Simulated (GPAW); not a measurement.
# A Ge chain with one atom pushed 0.7 Å aside at constant bond length: converging a transmission, part 2 of 4

How do the numerical settings move the conductance of a Ge chain with one atom pushed 0.7 Å aside at constant bond length?

GPAW 26.7.0; GPAW LCAO, PAW setups; Landauer transmission from Green's functions with principal layers (ASE), zero bias.

So far, transmission at the Fermi level (one spin): step 2 (base settings) 2.89; step 3 (width of the vacuum box) 2.87; step 4 (varying the width of the vacuum box, box 6 Å) 2.88; step 5 (varying the width of the vacuum box, box 7.5 × 7.5 Å) 2.89.

## (6) Varying the width of the vacuum box, box 11 × 11 Å

The cell differs from the one that the last finished run ended in (a 7.500 → 11.000 Å, b 7.500 → 11.000 Å).

run.py

```python
import json
import numpy as np
from ase import Atoms
from ase.transport.calculators import TransportCalculator
from gpaw import GPAW, FermiDirac
from gpaw.lcao.tools import get_lcao_hamiltonian
from scipy.linalg import eigh

# The junction with lead layers at both ends, along the third cell vector
device = Atoms(
    ['Ge', 'Ge', 'Ge', 'Ge', 'Ge', 'Ge', 'Ge', 'Ge', 'Ge', 'Ge', 'Ge'],
    positions=[
        [5.50000, 5.50000, 1.17500],
        [5.50000, 5.50000, 3.52500],
        [5.50000, 5.50000, 5.87500],
        [5.50000, 5.50000, 8.22500],
        [5.50000, 5.50000, 10.57500],
        [6.20000, 5.50000, 12.81832],
        [5.50000, 5.50000, 15.06165],
        [5.50000, 5.50000, 17.41165],
        [5.50000, 5.50000, 19.76165],
        [5.50000, 5.50000, 22.11165],
        [5.50000, 5.50000, 24.46165]],
    cell=[[11.0, 0.0, 0.0], [0.0, 11.0, 0.0], [0.0, 0.0, 25.63665]],
    pbc=True)

# One principal layer of the lead: the first 3 atoms of the device
lead = Atoms(
    ['Ge', 'Ge', 'Ge'],
    positions=[
        [5.50000, 5.50000, 1.17500],
        [5.50000, 5.50000, 3.52500],
        [5.50000, 5.50000, 5.87500]],
    cell=[[11.0, 0.0, 0.0], [0.0, 11.0, 0.0], [0.0, 0.0, 7.05]],
    pbc=True)

settings = dict(mode='lcao', basis='dzp', xc='LDA', h=0.2,
                occupations=FermiDirac(0.1), maxiter=250,
                mixer=dict(beta=0.1, nmaxold=8, weight=100.0),
                convergence=dict(density=0.0001))
energies = np.arange(-2, 2 + 1e-9, 0.05)
eta = 0.0001
n1, n2 = 1, 1
# k and -k transmit alike, so half of the mesh across the current serves
mesh = [(i, j) for i in range(n1) for j in range(n2) if (i, j) <= (-i % n1, -j % n2)]
weights = np.array([1 if (i, j) == (-i % n1, -j % n2) else 2 for i, j in mesh]) / (n1 * n2)

# [... helper functions left out ...]
fermi_lead = ground_state(lead, (1, 1, 16), 'lead.txt')
fermi_device = ground_state(device, (1, 1, 3), 'device.txt')
# [... loop over the mesh left out, but for ...]
        # Shift the lead onto the potential of the device's first layer
        shift = ((H[:, 0, 0] - H0[:, 0, 0]) / S0[0, 0]).real.mean()
# [...]
kT = 8.617333e-5 * 500
bias = [0.1, 0.2, 0.5, 1.0, 1.5, 2.0]
# [... integrals and printing left out ...]
```

Run with:

```console
> OMP_NUM_THREADS=1 OPENBLAS_NUM_THREADS=2 python run.py
```

The log of the run:

```text
basis functions: device 143, principal layer 39
Fermi level: lead -4.1730 eV, device -4.1404 eV; lead shifted by -0.0144 eV
largest coupling past the next layer 9.55e-06 eV, largest misfit of the first layer 0.012 eV
  E-E_F (eV)   T (one spin)  [channel counts left out]
    -2.000    9.0716e-01
    -1.950    8.9966e-01
    -1.900    8.9119e-01
[...]
1.950    2.9552e+00
     2.000    2.9529e+00
conductance at 500 K: 2.8905 G0 a cell; thermopower -0.5274 uV/K
current from the zero-bias T(E) at 0.1 V: 22.395 uA
current from the zero-bias T(E) at 0.2 V: 44.786 uA
current from the zero-bias T(E) at 0.5 V: 111.89 uA
current from the zero-bias T(E) at 1.0 V: 223.17 uA
current from the zero-bias T(E) at 1.5 V: 332.84 uA
current from the zero-bias T(E) at 2.0 V: 437.33 uA
```

Run time: 52 s. Hardware: 2 threads of Arm Neoverse N1, shared host; peak memory 1.1 GiB.

The conductance equals that of the base run to 0.2 %.

## (7) Width of the vacuum box, box 13 × 13 Å

The cell differs from the one that the last finished run ended in (a 11.000 → 13.000 Å, b 11.000 → 13.000 Å).

run.py: that of step 6 with these lines changed.

```diff
@@ -12,14 +12,14 @@
     positions=[
-        [5.50000, 5.50000, 1.17500],
-        [5.50000, 5.50000, 3.52500],
-        [5.50000, 5.50000, 5.87500],
-        [5.50000, 5.50000, 8.22500],
-        [5.50000, 5.50000, 10.57500],
-        [6.20000, 5.50000, 12.81832],
-        [5.50000, 5.50000, 15.06165],
-        [5.50000, 5.50000, 17.41165],
-        [5.50000, 5.50000, 19.76165],
-        [5.50000, 5.50000, 22.11165],
-        [5.50000, 5.50000, 24.46165]],
-    cell=[[11.0, 0.0, 0.0], [0.0, 11.0, 0.0], [0.0, 0.0, 25.63665]],
+        [6.50000, 6.50000, 1.17500],
+        [6.50000, 6.50000, 3.52500],
+        [6.50000, 6.50000, 5.87500],
+        [6.50000, 6.50000, 8.22500],
+        [6.50000, 6.50000, 10.57500],
+        [7.20000, 6.50000, 12.81832],
+        [6.50000, 6.50000, 15.06165],
+        [6.50000, 6.50000, 17.41165],
+        [6.50000, 6.50000, 19.76165],
+        [6.50000, 6.50000, 22.11165],
+        [6.50000, 6.50000, 24.46165]],
+    cell=[[13.0, 0.0, 0.0], [0.0, 13.0, 0.0], [0.0, 0.0, 25.63665]],
     pbc=True)
@@ -30,6 +30,6 @@
     positions=[
-        [5.50000, 5.50000, 1.17500],
-        [5.50000, 5.50000, 3.52500],
-        [5.50000, 5.50000, 5.87500]],
-    cell=[[11.0, 0.0, 0.0], [0.0, 11.0, 0.0], [0.0, 0.0, 7.05]],
+        [6.50000, 6.50000, 1.17500],
+        [6.50000, 6.50000, 3.52500],
+        [6.50000, 6.50000, 5.87500]],
+    cell=[[13.0, 0.0, 0.0], [0.0, 13.0, 0.0], [0.0, 0.0, 7.05]],
     pbc=True)
```

The log of the run:

```text
basis functions: device 143, principal layer 39
Fermi level: lead -4.4058 eV, device -4.3750 eV; lead shifted by -0.0145 eV
largest coupling past the next layer 9.55e-06 eV, largest misfit of the first layer 0.012 eV
  E-E_F (eV)   T (one spin)  [channel counts left out]
    -2.000    9.0722e-01
    -1.950    8.9972e-01
    -1.900    8.9126e-01
[...]
1.950    2.9552e+00
     2.000    2.9529e+00
conductance at 500 K: 2.8905 G0 a cell; thermopower -0.5283 uV/K
current from the zero-bias T(E) at 0.1 V: 22.395 uA
current from the zero-bias T(E) at 0.2 V: 44.785 uA
current from the zero-bias T(E) at 0.5 V: 111.89 uA
current from the zero-bias T(E) at 1.0 V: 223.17 uA
current from the zero-bias T(E) at 1.5 V: 332.83 uA
current from the zero-bias T(E) at 2.0 V: 437.31 uA
```

It took 59 s on 2 threads; peak memory 1.4 GiB.

One spin. Transmission, zone mean against energy, zero at the Fermi level:

energy (eV), transmission, zone mean and a bar:
```
    -2.00       0.91 #######
    -1.85       0.88 #######
    -1.70       0.84 #######
    -1.60       0.81 ######
    -1.45       0.72 #####
    -1.30       0.57 ####
    -1.15       0.24 
    -1.05       2.02 ####################
    -0.90       2.48 #########################
    -0.75       2.65 ###########################
    -0.60       2.74 ############################
    -0.50       2.78 ############################
    -0.35       2.83 #############################
    -0.20       2.86 #############################
    -0.05       2.88 #############################
     0.00       2.89 #############################
     0.05       2.90 #############################
     0.20       2.91 #############################
     0.35       2.92 ##############################
     0.50       2.93 ##############################
     0.60       2.94 ##############################
     0.75       2.95 ##############################
     0.90       2.96 ##############################
     1.05       2.96 ##############################
     1.15       2.96 ##############################
     1.30       2.96 ##############################
     1.45       2.97 ##############################
     1.60       2.96 ##############################
     1.70       2.96 ##############################
     1.85       2.96 ##############################
     2.00       2.95 ##############################
```

The conductance equals that of the base run to 0.2 %.

## (8) Convergence in the width of the vacuum box

The runs and the base run on one axis.

This step: convergence of the conductance (GPAW 26.7.0).

Table of conductance by width of the vacuum box:

```csv
width of the vacuum box (Å),conductance (G₀)
5.00,2.87
6.00,2.88
7.50,2.89
9.00,2.89
11.00,2.89
13.00,2.89
```

## (9) Varying the lead periods between scatterer and principal layer, 7 atoms: buffer = 0

Lead periods next to the scatterer let its potential die away before the semi-infinite lead is joined.

This step: GPAW LCAO, PAW setups; Landauer transmission from Green's functions with principal layers (ASE), zero bias (GPAW 26.7.0).

System of this step: Ge chain with one atom pushed 0.7 Å aside at constant bond length. The cell holds 7 atoms: 7 Ge. Cell: a = 9.000 Å, b = 9.000 Å, c = 16.237 Å, α = 90.0°, β = 90.0°, γ = 90.0°. Regions: left lead, 3 atoms (3 Ge); channel, 1 atom (1 Ge); right lead, 3 atoms (3 Ge). Vacuum lies along a and b. The structure is stacked along c, and the current runs across the ab planes.

run.py

```python
import json
import numpy as np
from ase import Atoms
from ase.transport.calculators import TransportCalculator
from gpaw import GPAW, FermiDirac
from gpaw.lcao.tools import get_lcao_hamiltonian
from scipy.linalg import eigh

# The junction with lead layers at both ends, along the third cell vector
device = Atoms(
    ['Ge', 'Ge', 'Ge', 'Ge', 'Ge', 'Ge', 'Ge'],
    positions=[
        [4.50000, 4.50000, 1.17500],
        [4.50000, 4.50000, 3.52500],
        [4.50000, 4.50000, 5.87500],
        [5.20000, 4.50000, 8.11832],
        [4.50000, 4.50000, 10.36165],
        [4.50000, 4.50000, 12.71165],
        [4.50000, 4.50000, 15.06165]],
    cell=[[9.0, 0.0, 0.0], [0.0, 9.0, 0.0], [0.0, 0.0, 16.23665]],
    pbc=True)

# One principal layer of the lead: the first 3 atoms of the device
lead = Atoms(
    ['Ge', 'Ge', 'Ge'],
    positions=[
        [4.50000, 4.50000, 1.17500],
        [4.50000, 4.50000, 3.52500],
        [4.50000, 4.50000, 5.87500]],
    cell=[[9.0, 0.0, 0.0], [0.0, 9.0, 0.0], [0.0, 0.0, 7.05]],
    pbc=True)

settings = dict(mode='lcao', basis='dzp', xc='LDA', h=0.2,
                occupations=FermiDirac(0.1), maxiter=250,
                mixer=dict(beta=0.1, nmaxold=8, weight=100.0),
                convergence=dict(density=0.0001))
energies = np.arange(-2, 2 + 1e-9, 0.05)
eta = 0.0001
n1, n2 = 1, 1
# k and -k transmit alike, so half of the mesh across the current serves
mesh = [(i, j) for i in range(n1) for j in range(n2) if (i, j) <= (-i % n1, -j % n2)]
weights = np.array([1 if (i, j) == (-i % n1, -j % n2) else 2 for i, j in mesh]) / (n1 * n2)

# [... helper functions left out ...]
fermi_lead = ground_state(lead, (1, 1, 16), 'lead.txt')
fermi_device = ground_state(device, (1, 1, 5), 'device.txt')
# [... loop over the mesh left out, but for ...]
        # Shift the lead onto the potential of the device's first layer
        shift = ((H[:, 0, 0] - H0[:, 0, 0]) / S0[0, 0]).real.mean()
# [...]
kT = 8.617333e-5 * 500
bias = [0.1, 0.2, 0.5, 1.0, 1.5, 2.0]
# [... integrals and printing left out ...]
```

The log of the run:

```text
basis functions: device 91, principal layer 39
Fermi level: lead -3.7682 eV, device -3.7194 eV; lead shifted by -0.0208 eV
largest coupling past the next layer 9.55e-06 eV, largest misfit of the first layer 0.833 eV
  E-E_F (eV)   T (one spin)  [channel counts left out]
    -2.000    9.0565e-01
    -1.950    8.9826e-01
    -1.900    8.8992e-01
    -1.850    8.8046e-01
    -1.800    8.6968e-01
    -1.750    8.5731e-01
    -1.700    8.4302e-01
    -1.650    8.2638e-01
    -1.600    8.0687e-01
    -1.550    7.8377e-01
    -1.500    7.5615e-01
    -1.450    7.2277e-01
    -1.400    6.8197e-01
    -1.350    6.3142e-01
    -1.300    5.6794e-01
    -1.250    4.8699e-01
[...]
1.650    2.9656e+00
     1.700    2.9646e+00
     1.750    2.9633e+00
     1.800    2.9619e+00
     1.850    2.9602e+00
     1.900    2.9582e+00
     1.950    2.9560e+00
     2.000    2.9535e+00
conductance at 500 K: 2.8908 G0 a cell; thermopower -0.5376 uV/K
current from the zero-bias T(E) at 0.1 V: 22.398 uA
current from the zero-bias T(E) at 0.2 V: 44.792 uA
current from the zero-bias T(E) at 0.5 V: 111.91 uA
current from the zero-bias T(E) at 1.0 V: 223.26 uA
current from the zero-bias T(E) at 1.5 V: 332.98 uA
current from the zero-bias T(E) at 2.0 V: 437.4 uA
```

Elapsed: 27 s, on 2 threads; peak memory 0.58 GiB.

Numbers from this step:

| Item | Value |
| --- | --- |
| conductance | 2.891 G₀ |
| largest misfit of the first principal layer | 0.8329 eV |
| shift that aligns the lead | -0.02075 eV |
| basis functions of the junction | 91 |

One spin. The transmission, zone mean by energy, zero at the Fermi level:

```csv
energy (eV),"transmission, zone mean"
-2.00,0.906
-1.85,0.880
-1.70,0.843
-1.60,0.807
-1.45,0.723
-1.30,0.568
-1.15,0.240
-1.05,2.02
-0.90,2.47
-0.75,2.65
-0.60,2.74
-0.50,2.79
-0.35,2.83
-0.20,2.86
-0.05,2.88
0.00,2.89
0.05,2.90
0.20,2.91
0.35,2.93
0.50,2.94
0.60,2.94
0.75,2.95
0.90,2.96
1.05,2.96
1.15,2.96
1.30,2.97
1.45,2.97
1.60,2.97
1.70,2.96
1.85,2.96
2.00,2.95
```

Not self-consistent under bias; the bias window is split evenly. Table of current through one cell, from the zero-bias transmission by bias:

```csv
bias (V),"current through one cell, from the zero-bias transmission (μA)"
0.100,22.4
0.200,44.8
0.500,112
1.000,223
1.500,333
2.000,437
```

The conductance equals that of the base run to 0.2 %. Couplings past the next layer reach 9.5e-6 eV, small enough to drop; the matrix elements of the cell's first layer differ from the bulk lead's by up to 0.83 eV. That layer keeps its own values in the calculation, and only beyond it is the lead taken as perfect.

## (10) Varying the lead periods between scatterer and principal layer, 9 atoms: buffer = 1

System of this step: Ge chain with one atom pushed 0.7 Å aside at constant bond length. The cell holds 9 atoms: 9 Ge. Cell: a = 9.000 Å, b = 9.000 Å, c = 20.937 Å, α = 90.0°, β = 90.0°, γ = 90.0°. Regions: left lead, 4 atoms (4 Ge); channel, 1 atom (1 Ge); right lead, 4 atoms (4 Ge). Vacuum lies along a and b. The structure is stacked along c, and the current runs across the ab planes.

run.py: that of step 9 with these lines changed.

```diff
@@ -10,3 +10,3 @@
 device = Atoms(
-    ['Ge', 'Ge', 'Ge', 'Ge', 'Ge', 'Ge', 'Ge'],
+    ['Ge', 'Ge', 'Ge', 'Ge', 'Ge', 'Ge', 'Ge', 'Ge', 'Ge'],
     positions=[
@@ -15,7 +15,9 @@
         [4.50000, 4.50000, 5.87500],
-        [5.20000, 4.50000, 8.11832],
-        [4.50000, 4.50000, 10.36165],
+        [4.50000, 4.50000, 8.22500],
+        [5.20000, 4.50000, 10.46832],
         [4.50000, 4.50000, 12.71165],
-        [4.50000, 4.50000, 15.06165]],
-    cell=[[9.0, 0.0, 0.0], [0.0, 9.0, 0.0], [0.0, 0.0, 16.23665]],
+        [4.50000, 4.50000, 15.06165],
+        [4.50000, 4.50000, 17.41165],
+        [4.50000, 4.50000, 19.76165]],
+    cell=[[9.0, 0.0, 0.0], [0.0, 9.0, 0.0], [0.0, 0.0, 20.93665]],
     pbc=True)
@@ -45,3 +47,3 @@
 fermi_lead = ground_state(lead, (1, 1, 16), 'lead.txt')
-fermi_device = ground_state(device, (1, 1, 5), 'device.txt')
+fermi_device = ground_state(device, (1, 1, 4), 'device.txt')
 # [... loop over the mesh left out, but for ...]
```

The log of the run:

```text
basis functions: device 117, principal layer 39
Fermi level: lead -3.7682 eV, device -3.7412 eV; lead shifted by 0.0033 eV
largest coupling past the next layer 9.55e-06 eV, largest misfit of the first layer 0.010 eV
  E-E_F (eV)   T (one spin)  [channel counts left out]
    -2.000    9.0495e-01
    -1.950    8.9780e-01
    -1.900    8.8976e-01
    -1.850    8.8067e-01
    -1.800    8.7034e-01
    -1.750    8.5854e-01
    -1.700    8.4496e-01
    -1.650    8.2923e-01
    -1.600    8.1087e-01
    -1.550    7.8926e-01
    -1.500    7.6357e-01
    -1.450    7.3274e-01
    -1.400    6.9533e-01
    -1.350    6.4937e-01
    -1.300    5.9216e-01
    -1.250    5.1992e-01
[...]
1.650    2.9640e+00
     1.700    2.9632e+00
     1.750    2.9622e+00
     1.800    2.9609e+00
     1.850    2.9595e+00
     1.900    2.9578e+00
     1.950    2.9559e+00
     2.000    2.9537e+00
conductance at 500 K: 2.8824 G0 a cell; thermopower -0.6174 uV/K
current from the zero-bias T(E) at 0.1 V: 22.332 uA
current from the zero-bias T(E) at 0.2 V: 44.659 uA
current from the zero-bias T(E) at 0.5 V: 111.56 uA
current from the zero-bias T(E) at 1.0 V: 222.44 uA
current from the zero-bias T(E) at 1.5 V: 331.58 uA
current from the zero-bias T(E) at 2.0 V: 434.65 uA
```

The job ended after 34 s (2 threads; peak memory 0.7 GiB).

Numbers from this step:

```yaml
conductance: 2.882 G₀
largest_misfit_of_the_first_principal_layer: 0.01031 eV
shift_that_aligns_the_lead: 0.003335 eV
basis_functions_of_the_junction: 117
transmission_at_the_fermi_level_one_spin: 2.883
```

One spin. Table of transmission, zone mean by energy, zero at the Fermi level:

energy (eV), transmission, zone mean and a bar from the least value:
```
   -2.000       0.90 ######
   -1.800       0.87 #####
   -1.600       0.81 #####
   -1.400       0.70 ###
   -1.200       0.43 
   -1.000       2.19 #####################
   -0.800       2.58 #########################
   -0.600       2.72 ###########################
   -0.400       2.80 ############################
   -0.200       2.85 #############################
    0.000       2.88 #############################
    0.200       2.91 #############################
    0.400       2.93 ##############################
    0.600       2.94 ##############################
    0.800       2.95 ##############################
    1.000       2.96 ##############################
    1.200       2.96 ##############################
    1.400       2.97 ##############################
    1.600       2.96 ##############################
    1.800       2.96 ##############################
    2.000       2.95 ##############################
```

Not self-consistent under bias; the bias window is split evenly. Current through one cell, from the zero-bias transmission against bias:

```csv
bias (V),"current through one cell, from the zero-bias transmission (μA)"
0.100,22.3
0.200,44.7
0.500,112
1.000,222
1.500,332
2.000,435
```

The conductance, 2.88 G₀, lies 0.3 % below that of the base run. Couplings past the next layer reach 9.5e-6 eV, small enough to drop; the matrix elements of the cell's first layer differ from the bulk lead's by up to 0.010 eV. That layer keeps its own values in the calculation, and only beyond it is the lead taken as perfect.

(Continued in part 3 of 4.)

[Logs are printed without paths, hosts, clocks, repeated set-up lines and the standing remarks that a program may print on its own settings, such as how far it seeks lower states.]

[Hosts, paths, dates, database ids (printed as entryN), source tags and the programs' standing remarks are cut or masked in the printed files.]
